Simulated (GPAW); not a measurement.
## How all numerical settings together moves the magnetism of free-standing square Gd monolayer, spacing 3.42 A

Two starts of free-standing square Gd monolayer, spacing 3.42 A are run at each rung of all numerical settings together. Which rung is enough?

Calculated with GPAW 26.7.0; LDA with U = 3.6 eV on Gd f; plane waves with GPAW's PAW setups, scalar-relativistic.

### Step 1. Set-up

The cell holds 1 atom: 1 Gd. Cell: a = 3.420 Å, b = 3.420 Å, c = 14.000 Å, α = 90.0°, β = 90.0°, γ = 90.0°. model lattice. Vacuum lies along c.

### Step 2. Rung 1 (280 eV, mesh 4×4×1), start ferro +

Several settings change at once from rung to rung, from a quick look to a careful run; the headings and inputs name them.

Contents of order1.py:

```python
import json
import numpy as np
from ase import Atoms
from ase.parallel import paropen, parprint
from gpaw import GPAW

atoms = Atoms(['Gd'],
    cell=[[3.42, 0.0, 0.0],
         [0.0, 3.42, 0.0],
         [0.0, 0.0, 14.0]],
    scaled_positions=[[0.0, 0.0, 0.5]],
    pbc=True,
    magmoms=[7.0])
atoms.calc = GPAW(mode={'name': 'pw', 'ecut': 280},
    xc='LDA',
    kpts={'size': (4, 4, 1), 'gamma': True},
    occupations={'name': 'fermi-dirac', 'width': 0.2},
    convergence={'density': 1e-05, 'energy': 1e-05},
    maxiter=200,
    setups={'Gd': ':f,3.6'},
    symmetry={'tolerance': 1e-4},
    txt='order1.txt')
e = atoms.get_potential_energy(force_consistent=True)
res = {'free_energy': e, 'energy_sigma0': atoms.get_potential_energy(), 'fermi_energy': atoms.calc.get_fermi_level()}
res['moments'] = atoms.get_magnetic_moments().tolist()
res['total'] = atoms.get_magnetic_moment()
parprint('site moments (muB):', np.round(res['moments'], 3))
parprint(f"total moment: {res['total']:.3f} muB")
parprint(f'free energy: {e:.6f} eV')
atoms.calc.write('order1.gpw')
with paropen('results.json', 'w') as f:
    json.dump(res, f)
```

On the command line:

```sh
OMP_NUM_THREADS=1 mpirun -n 2 gpaw python order1.py > order1.log
```

Numbers of over 12 decimals in the logs are rounded to 6 here.

The program printed:

```text
site moments (muB): [7.219]
total moment: 8.231 muB
free energy: -11.731571 eV

--- order1.txt ---
Input parameters:
  mode=PW(ecut=280),
  convergence={'density': 1e-05, 'energy': 1e-05},
  kpts=MonkhorstPack(size=(4, 4, 1), gamma=True),
  maxiter=200,
  occupations=Occupations(name='fermi-dirac', width=0.2),
  setups={'Gd': ':f,3.6'},
  symmetry=Symmetry(tolerance=0.0001),
  xc=XC(name='LDA')

Diagonalizing LCAO Hamiltonian
Converting LCAO to pw mode
   .-------.
  /|       |
 * |       |
 | |       |
 | |       |
 | |       |
 | |       |
 | |       |
 | |       |
 | |       |
 Gd|       |
 | |       |
 | |       |
 | |       |
 | |       |
 | |       |
 | |       |
 | .-------.
 |/       /
 *-------*

Atoms  # Å, Bohr magnetons
|   | symbol |        x |        y |        z |    initial magnetic moments |
|---|--------|----------|----------|----------|-----------------------------|
| 0 |     Gd | 0.000000 | 0.000000 | 7.000000 | ( 0.0000,  0.0000,  7.0000) |

Unit cell  # Å
| periodic |        x |        y |         z |   lengths |    angles |
|----------|----------|----------|-----------|-----------|-----------|
|      yes | 3.420000 | 0.000000 |  0.000000 |  3.420000 | 90.000000 |
|      yes | 0.000000 | 3.420000 |  0.000000 |  3.420000 | 90.000000 |
|      yes | 0.000000 | 0.000000 | 14.000000 | 14.000000 | 90.000000 |

Number of symmetries: 16

BZ-sampling:
  Number of BZ points: 16
  Number of IBZ points: 6

  Monkhorst-Pack size: [4, 4, 1]
  Monkhorst-Pack shift: [0.125, 0.125, 0.0]

Plane wave coefficients: 1771
Cutoff: 280.0 eV

Spin-components: 2 (collinear spins)
Bands:           19
Projectors:      8
Spin-degeneracy: 1
Datatype:        complex128

Parallelization:
  kpt:    2
  domain: 1
  band:   1

Density:
  Valence electrons: 18.0
  Components: 2
  Grid points: [14 14 56]
  Charge: 0.0  # |e|

Potential:
  Grid points: [14 14 56]

[... setups left out ...]
Reference energy: -306496.020064  # eV

eigensolver:
  PPCG
  Converge bands: occupied
  niter=2

density mixing:
  MSR1-Mixer
  Pratt-step length: 0.05
  Maximum mixing coefficient: 0.75
  Old densities: 10
  SVD Regularization: 0.005
  Good broyden scale: 1.0
  Trust region scale: 1.0
  Backstep threshold: 4.0
  History deletion threshold: 6.0
  Fourier metric: weight=20.0, sigma=0.015

occupation numbers:
  Fermi-Dirac:
    width: 0.2000  # eV

poisson solver:
  ecut: 2240.0  # eV

xc functional:
  name: None

convergence criteria:
- Maximum integral of absolute [dens]ity change: 1e-05 electrons / valence electron
- Maximum [total energy] change in last 3 cyles: 1e-05 eV / valence electron
- Maximum integral of absolute [eigenst]ate change: 4e-08 eV^2 / valence electron
maximum number of iterations: 200

SCF iterations
|iter     |      energy | eigst |  dens |  magmom |
|---------|-------------|-------|-------|---------|
|iter:   1|       0s |  -16.410648 | -0.08 |       |  +7.0023|
|iter:   2|       1s |  -13.975283 | -0.98 | -0.52 |  +6.9845|
|iter:   3|       2s |  -12.964358 | -1.34 | -0.84 |  +7.0672|
|iter:   4|       2s |  -11.571054 | -0.70 | -0.92 |  +7.3234|
|iter:   5|       3s |  -12.993348 | -0.91 | -1.22 |  +7.6045|
|iter:   6|       4s |  -11.503586 | -1.48 | -0.53 |  +7.4507|
|iter:   7|       4s |  -11.559795 | -2.76 | -1.39 |  +7.5595|
|iter:   8|       5s |  -11.523968 | -2.42 | -1.26 |  +7.6184|
|iter:   9|       6s |  -11.572586 | -2.07 | -1.54 |  +7.5748|
|iter:  10|       6s |  -11.593120 | -3.35 | -1.42 |  +7.5895|
|iter:  11|       7s |  -11.558566 | -2.63 | -1.40 |  +7.6762|
|iter:  12|       7s |  -11.556912 | -2.85 | -1.54 |  +7.8165|
|iter:  13|       8s |  -11.571507 | -3.62 | -1.73 |  +8.0429|
|iter:  14|       9s |  -11.580410 | -3.54 | -2.05 |  +8.1225|
|iter:  15|       9s |  -11.580198 | -4.64 | -2.20 |  +8.1749|
|iter:  16|      10s |  -11.579510 | -4.47 | -2.48 |  +8.2105|
|iter:  17|      11s |  -11.579477 | -5.57 | -3.01 |  +8.2230|
|iter:  18|      11s |  -11.579546c| -6.82 | -3.49 |  +8.2292|
|iter:  19|      12s |  -11.579578c| -8.07c| -4.12 |  +8.2305|
|iter:  20|      12s |  -11.579591c| -7.97c| -4.59 |  +8.2310|
|iter:  21|      13s |  -11.579592c| -9.03c| -5.42c|  +8.2311|

Converged in 21 steps
Energy contributions relative to reference atoms: (reference = -306496.020064)

Energy contributions:
  Kinetic:          39.298317
  Coulomb:         -34.570158
  Zero:             -0.051369
  External:          0.000000
  Xc:              -16.104404
  Entropy:          -0.303957
  Spinorbit:         0.000000
  ----------------------------
  Free energy:     -11.731571
  Extrapolated:    -11.579592

dipole moment: (-19.072433, -19.072433, -0.000001)  # |e|*Ang

Total magnetic moment: (0.000000, 0.000000, 8.231079)

Local magnetic moments
|        x |        y |        z |
|----------|----------|----------|
| 0.000000 | 0.000000 | 7.218712 |  # Gd   0

Fermi level: -0.987
Eigenvalues  # (at kpt = [0.000, 0.000, 0.000])
| band index |      eig [eV] | occ [0-1] |      eig [eV] | occ [0-1] |
|------------|---------------|-----------|---------------|-----------|
|          0 |       -47.240 |     1.000 |       -44.053 |     1.000 |
|        ... |               |           |               |           |
|          2 |       -24.228 |     1.000 |       -21.688 |     1.000 |
|          3 |       -24.228 |     1.000 |       -21.688 |     1.000 |
|          4 |        -8.349 |     1.000 |        -3.743 |     1.000 |
|          5 |        -8.316 |     1.000 |        -0.795 |     0.277 |
|          6 |        -8.292 |     1.000 |        -0.287 |     0.029 |
|          7 |        -8.292 |     1.000 |        -0.199 |     0.019 |
|          8 |        -8.254 |     1.000 |         0.315 |     0.001 |
|          9 |        -8.206 |     1.000 |         0.344 |     0.001 |
|         10 |        -8.206 |     1.000 |         0.413 |     0.001 |
|         11 |        -4.691 |     1.000 |         0.413 |     0.001 |
|         12 |        -2.082 |     0.996 |         0.514 |     0.001 |
|         13 |        -1.214 |     0.756 |         0.514 |     0.001 |
|         14 |        -0.803 |     0.285 |         0.514 |     0.001 |
|         15 |         1.782 |     0.000 |         2.376 |     0.000 |
|         16 |         1.782 |     0.000 |         3.263 |     0.000 |
|        ... |               |           |               |           |
|         18 |         3.125 |     0.000 |         3.413 |     0.000 |

No gap
No difference between direct/indirect transitions
```

It took 18 s on 2 MPI ranks of Arm Neoverse N1, shared host; peak memory 0.37 GiB; 35 s of CPU time.

This step gave:

| Property | Result |
| --- | --- |
| magnetization | 8.231 μB |
| final state | ferromagnetic |
| largest moment | 7.219 μB |

After 21 cycles the largest moment stands at 7.22 μB.

### Step 3. Rung 1 (280 eV, mesh 2×4×1), start antiferro q=(1/2,1/2,0) +-

The second start gives the energy difference between the two end states, the quantity that is followed up the ladder. Its q is in fractions of the reciprocal vectors of the first run's cell.

order2.py is the script of step 2 with these lines changed:

```diff
@@ -6,12 +6,13 @@
 
-atoms = Atoms(['Gd'],
-    cell=[[3.42, 0.0, 0.0],
-         [0.0, 3.42, 0.0],
+atoms = Atoms(['Gd', 'Gd'],
+    cell=[[6.84, 0.0, 0.0],
+         [3.42, 3.42, 0.0],
          [0.0, 0.0, 14.0]],
-    scaled_positions=[[0.0, 0.0, 0.5]],
+    scaled_positions=[[0.0, 0.0, 0.5],
+         [0.5, 0.0, 0.5]],
     pbc=True,
-    magmoms=[7.0])
+    magmoms=[7.0, -7.0])
 atoms.calc = GPAW(mode={'name': 'pw', 'ecut': 280},
     xc='LDA',
-    kpts={'size': (4, 4, 1), 'gamma': True},
+    kpts={'size': (2, 4, 1), 'gamma': True},
     occupations={'name': 'fermi-dirac', 'width': 0.2},
@@ -21,3 +22,3 @@
     symmetry={'tolerance': 1e-4},
-    txt='order1.txt')
+    txt='order2.txt')
 e = atoms.get_potential_energy(force_consistent=True)
@@ -29,3 +30,3 @@
 parprint(f'free energy: {e:.6f} eV')
-atoms.calc.write('order1.gpw')
+atoms.calc.write('order2.gpw')
 with paropen('results.json', 'w') as f:
```

On the command line:

```sh
OMP_NUM_THREADS=1 mpirun -n 2 gpaw python order2.py > order2.log
```

The program printed:

```text
UserWarning: Initial realspace grid (27,20,56) inconsistent with symmetries.
UserWarning: Initial realspace grid (27,20,56) inconsistent with symmetries.
UserWarning: Using symmetrized grid: (27,27,56).

UserWarning: Using symmetrized grid: (27,27,56).

site moments (muB): [ 7.021 -7.021]
total moment: -0.000 muB
free energy: -23.267677 eV

--- order2.txt ---
Input parameters:
  mode=PW(ecut=280),
  convergence={'density': 1e-05, 'energy': 1e-05},
  kpts=MonkhorstPack(size=(2, 4, 1), gamma=True),
  maxiter=200,
  occupations=Occupations(name='fermi-dirac', width=0.2),
  setups={'Gd': ':f,3.6'},
  symmetry=Symmetry(tolerance=0.0001),
  xc=XC(name='LDA')

Diagonalizing LCAO Hamiltonian
Converting LCAO to pw mode

       Gd      Gd

Atoms  # Å, Bohr magnetons
|   | symbol |        x |        y |        z |    initial magnetic moments |
|---|--------|----------|----------|----------|-----------------------------|
| 0 |     Gd | 0.000000 | 0.000000 | 7.000000 | ( 0.0000,  0.0000,  7.0000) |
| 1 |     Gd | 3.420000 | 0.000000 | 7.000000 | ( 0.0000,  0.0000, -7.0000) |

Number of symmetries: 8

BZ-sampling:
  Number of BZ points: 8
  Number of IBZ points: 5

  Monkhorst-Pack size: [2, 4, 1]
  Monkhorst-Pack shift: [0.25, 0.125, 0.0]

Plane wave coefficients: 3495
Cutoff: 280.0 eV

Spin-components: 2 (collinear spins)
Bands:           26
Projectors:      16
Spin-degeneracy: 1
Datatype:        complex128

Parallelization:
  kpt:    2
  domain: 1
  band:   1

Density:
  Valence electrons: 36.0
  Components: 2
  Grid points: [27 27 56]
  Charge: 0.0  # |e|

Potential:
  Grid points: [27 27 56]

[... setups left out ...]
[...]
|iter:  91|     201s |  -22.882791c| -7.27 | -5.45c|  -0.0000|
|iter:  92|     203s |  -22.882791c| -7.37 | -5.45c|  -0.0000|
|iter:  93|     205s |  -22.882792c| -7.35 | -5.47c|  -0.0000|
|iter:  94|     206s |  -22.882794c| -7.45c| -5.52c|  -0.0000|

Converged in 94 steps
Energy contributions relative to reference atoms: (reference = -612992.040127)

Energy contributions:
  Kinetic:          81.958676
  Coulomb:         -72.418360
  Zero:             -0.174922
  External:          0.000000
  Xc:              -31.863306
  Entropy:          -0.769765
  Spinorbit:         0.000000
  ----------------------------
  Free energy:     -23.267677
  Extrapolated:    -22.882794

dipole moment: (-76.237445, -38.118728, -0.000002)  # |e|*Ang

Total magnetic moment: (0.000000, 0.000000, -0.000022)

Local magnetic moments
|        x |        y |         z |
|----------|----------|-----------|
| 0.000000 | 0.000000 |  7.021486 |  # Gd   0
| 0.000000 | 0.000000 | -7.021499 |  # Gd   1

Fermi level: -0.910
Eigenvalues  # (at kpt = [0.000, 0.000, 0.000])
| band index |      eig [eV] | occ [0-1] |      eig [eV] | occ [0-1] |
|------------|---------------|-----------|---------------|-----------|
|          0 |       -47.059 |     1.000 |       -47.059 |     1.000 |
|        ... |               |           |               |           |
|         10 |        -8.151 |     1.000 |        -8.151 |     1.000 |
|         11 |        -8.113 |     1.000 |        -8.113 |     1.000 |
|         12 |        -8.110 |     1.000 |        -8.110 |     1.000 |
|         13 |        -8.043 |     1.000 |        -8.043 |     1.000 |
[...]
|         22 |         0.439 |     0.001 |         0.439 |     0.001 |
|         23 |         0.471 |     0.001 |         0.471 |     0.001 |
|         24 |         0.471 |     0.001 |         0.471 |     0.001 |
|         25 |         0.558 |     0.001 |         0.497 |     0.001 |

No gap
No difference between direct/indirect transitions
```

The job ended after 3.6 min (2 MPI ranks; peak memory 0.53 GiB).

Numbers from this step:

```yaml
magnetization: 0 μB
final_state: antiferromagnetic
largest_moment: 7.021 μB
```

This start lies +97.7 meV a seeded atom from the first; its largest moment is 7.02 μB.

### Step 4. Rung 2 (380 eV, mesh 6×6×1), start ferro +

order1.py is the script of step 2 with these lines changed:

```diff
@@ -13,6 +13,6 @@
     magmoms=[7.0])
-atoms.calc = GPAW(mode={'name': 'pw', 'ecut': 280},
+atoms.calc = GPAW(mode={'name': 'pw', 'ecut': 380},
     xc='LDA',
-    kpts={'size': (4, 4, 1), 'gamma': True},
-    occupations={'name': 'fermi-dirac', 'width': 0.2},
+    kpts={'size': (6, 6, 1), 'gamma': True},
+    occupations={'name': 'fermi-dirac', 'width': 0.15},
     convergence={'density': 1e-05, 'energy': 1e-05},
```

On the command line:

```sh
OMP_NUM_THREADS=1 mpirun -n 2 gpaw python order1.py > order1.log
```

The program printed:

```text
site moments (muB): [7.269]
total moment: 8.328 muB
free energy: -11.850396 eV

--- order1.txt ---
Input parameters:
  mode=PW(ecut=380),
  convergence={'density': 1e-05, 'energy': 1e-05},
  kpts=MonkhorstPack(size=(6, 6, 1), gamma=True),
  maxiter=200,
  occupations=Occupations(name='fermi-dirac', width=0.15),
  setups={'Gd': ':f,3.6'},
  symmetry=Symmetry(tolerance=0.0001),
  xc=XC(name='LDA')

[...]
|          5 |        -8.395 |     1.000 |        -0.604 |     0.087 |
[...]
|         14 |        -0.784 |     0.241 |         0.467 |     0.000 |
|         15 |         1.835 |     0.000 |         2.365 |     0.000 |
|         16 |         1.835 |     0.000 |         3.357 |     0.000 |
|        ... |               |           |               |           |
|         18 |         3.119 |     0.000 |         3.414 |     0.000 |

No gap
No difference between direct/indirect transitions

[key lines of the parts left out:]
Free energy:     -11.850396
Converged in 22 steps
dipole moment: (-19.084915, -19.084915, -0.000001)  # |e|*Ang
Fermi level: -0.955
```

The job ended after 32 s (2 MPI ranks; peak memory 0.41 GiB; 65 s of CPU time).

Read from the output:

| Item | Value |
| --- | --- |
| magnetization | 8.328 μB |
| final state | ferromagnetic |
| largest moment | 7.269 μB |

The largest moment moves by +0.05 μB from rung 1, at 1.8 times its CPU time.

### Step 5. Rung 2 (380 eV, mesh 3×6×1), start antiferro q=(1/2,1/2,0) +-

order2.py is the script of step 3 with these lines changed:

```diff
@@ -14,6 +14,6 @@
     magmoms=[7.0, -7.0])
-atoms.calc = GPAW(mode={'name': 'pw', 'ecut': 280},
+atoms.calc = GPAW(mode={'name': 'pw', 'ecut': 380},
     xc='LDA',
-    kpts={'size': (2, 4, 1), 'gamma': True},
-    occupations={'name': 'fermi-dirac', 'width': 0.2},
+    kpts={'size': (3, 6, 1), 'gamma': True},
+    occupations={'name': 'fermi-dirac', 'width': 0.15},
     convergence={'density': 1e-05, 'energy': 1e-05},
```

On the command line:

```sh
OMP_NUM_THREADS=1 mpirun -n 2 gpaw python order2.py > order2.log
```

The program printed:

```text
UserWarning: Initial realspace grid (32,24,63) inconsistent with symmetries.
UserWarning: Initial realspace grid (32,24,63) inconsistent with symmetries.
UserWarning: Using symmetrized grid: (32,32,63).

UserWarning: Using symmetrized grid: (32,32,63).

site moments (muB): [ 7.035 -7.035]
total moment: 0.000 muB
free energy: -23.427157 eV

--- order2.txt ---
Input parameters:
  mode=PW(ecut=380),
[...]
|         12 |        -8.162 |     1.000 |        -8.162 |     1.000 |
|         13 |        -8.092 |     1.000 |        -8.092 |     1.000 |
[...]
|         22 |         0.391 |     0.000 |         0.391 |     0.000 |
|         23 |         0.426 |     0.000 |         0.426 |     0.000 |
|         24 |         0.452 |     0.000 |         0.452 |     0.000 |
|         25 |         0.476 |     0.000 |         0.476 |     0.000 |

No gap
No difference between direct/indirect transitions

[key lines of the parts left out:]
Free energy:     -23.427157
Converged in 82 steps
dipole moment: (-76.271836, -38.135915, -0.000002)  # |e|*Ang
Fermi level: -0.834
```

The job ended after 5.9 min (2 MPI ranks; peak memory 0.67 GiB).

Numbers from this step:

```
magnetization  : 0 μB
final state    : antiferromagnetic
largest moment : 7.035 μB
```

This start lies +136.8 meV a seeded atom from the first, a change of +39.1 meV since rung 1; its largest moment is 7.04 μB.

### Step 6. Rung 3 (500 eV, mesh 8×8×1), start ferro +

order1.py is the script of step 4 with these lines changed:

```diff
@@ -13,6 +13,6 @@
     magmoms=[7.0])
-atoms.calc = GPAW(mode={'name': 'pw', 'ecut': 380},
+atoms.calc = GPAW(mode={'name': 'pw', 'ecut': 500},
     xc='LDA',
-    kpts={'size': (6, 6, 1), 'gamma': True},
-    occupations={'name': 'fermi-dirac', 'width': 0.15},
+    kpts={'size': (8, 8, 1), 'gamma': True},
+    occupations={'name': 'fermi-dirac', 'width': 0.1},
     convergence={'density': 1e-05, 'energy': 1e-05},
```

On the command line:

```sh
OMP_NUM_THREADS=1 mpirun -n 2 gpaw python order1.py > order1.log
```

The program printed:

```text
site moments (muB): [7.282]
total moment: 8.340 muB
free energy: -11.956628 eV

--- order1.txt ---
Input parameters:
  mode=PW(ecut=500),
  convergence={'density': 1e-05, 'energy': 1e-05},
  kpts=MonkhorstPack(size=(8, 8, 1), gamma=True),
  maxiter=200,
  occupations=Occupations(name='fermi-dirac', width=0.1),
  setups={'Gd': ':f,3.6'},
  symmetry=Symmetry(tolerance=0.0001),
  xc=XC(name='LDA')

[...]
|          5 |        -8.505 |     1.000 |        -0.665 |     0.050 |
[...]
|         14 |        -0.808 |     0.182 |         0.362 |     0.000 |
|         15 |         1.801 |     0.000 |         2.371 |     0.000 |
|         16 |         1.801 |     0.000 |         3.346 |     0.000 |
|        ... |               |           |               |           |
|         18 |         3.115 |     0.000 |         3.420 |     0.000 |

No gap
No difference between direct/indirect transitions

[key lines of the parts left out:]
Free energy:     -11.956628
Converged in 22 steps
dipole moment: (-19.087304, -19.087304, -0.000001)  # |e|*Ang
Fermi level: -0.959
```

Run time: 77 s. Hardware: 2 MPI ranks; peak memory 0.48 GiB.

Read from the output:

* magnetization: 8.340 μB
* final state: ferromagnetic
* largest moment: 7.282 μB

The largest moment moves by +0.01 μB from rung 2, at 2.4 times its CPU time.

### Step 7. Rung 3 (500 eV, mesh 4×8×1), start antiferro q=(1/2,1/2,0) +-

order2.py is the script of step 5 with these lines changed:

```diff
@@ -14,6 +14,6 @@
     magmoms=[7.0, -7.0])
-atoms.calc = GPAW(mode={'name': 'pw', 'ecut': 380},
+atoms.calc = GPAW(mode={'name': 'pw', 'ecut': 500},
     xc='LDA',
-    kpts={'size': (3, 6, 1), 'gamma': True},
-    occupations={'name': 'fermi-dirac', 'width': 0.15},
+    kpts={'size': (4, 8, 1), 'gamma': True},
+    occupations={'name': 'fermi-dirac', 'width': 0.1},
     convergence={'density': 1e-05, 'energy': 1e-05},
```

On the command line:

```sh
OMP_NUM_THREADS=1 mpirun -n 2 gpaw python order2.py > order2.log
```

The program printed:

```text
UserWarning: Initial realspace grid (36,25,75) inconsistent with symmetries.
UserWarning: Initial realspace grid (36,25,75) inconsistent with symmetries.
UserWarning: Using symmetrized grid: (36,36,75).

UserWarning: Using symmetrized grid: (36,36,75).

site moments (muB): [ 7.042 -7.042]
total moment: 0.000 muB
free energy: -23.661165 eV

--- order2.txt ---
Input parameters:
  mode=PW(ecut=500),
[...]
|         12 |        -8.193 |     1.000 |        -8.193 |     1.000 |
|         13 |        -8.115 |     1.000 |        -8.115 |     1.000 |
[...]
|         22 |         0.367 |     0.000 |         0.367 |     0.000 |
|         23 |         0.403 |     0.000 |         0.403 |     0.000 |
|         24 |         0.457 |     0.000 |         0.457 |     0.000 |
|         25 |         0.514 |     0.000 |         0.514 |     0.000 |

No gap
No difference between direct/indirect transitions

[key lines of the parts left out:]
Free energy:     -23.661165
Converged in 36 steps
dipole moment: (-76.294062, -38.147031, -0.000002)  # |e|*Ang
Fermi level: -0.768
```

Elapsed: 7.2 min, on 2 MPI ranks; peak memory 0.83 GiB.

Read from the output:

```yaml
magnetization: 0 μB
final_state: antiferromagnetic
largest_moment: 7.042 μB
```

This start lies +126.0 meV a seeded atom from the first, a change of -10.8 meV since rung 2; its largest moment is 7.04 μB.

[end of part 1 of 2]

[Logs and program files are shortened in this print: banners, set-up blocks, solver, clock and traceback lines can be left out without a mark of their own.]

[Logs are printed without paths, hosts, clocks, repeated set-up lines and the standing remarks that a program may print on its own settings, such as how far it seeks lower states.]

[Hosts, paths, dates, database ids (printed as entryN), source tags and the programs' standing remarks are cut or masked in the printed files.]

[Where a cell is said to come from a database of computed structures, the database is the Materials Project.]
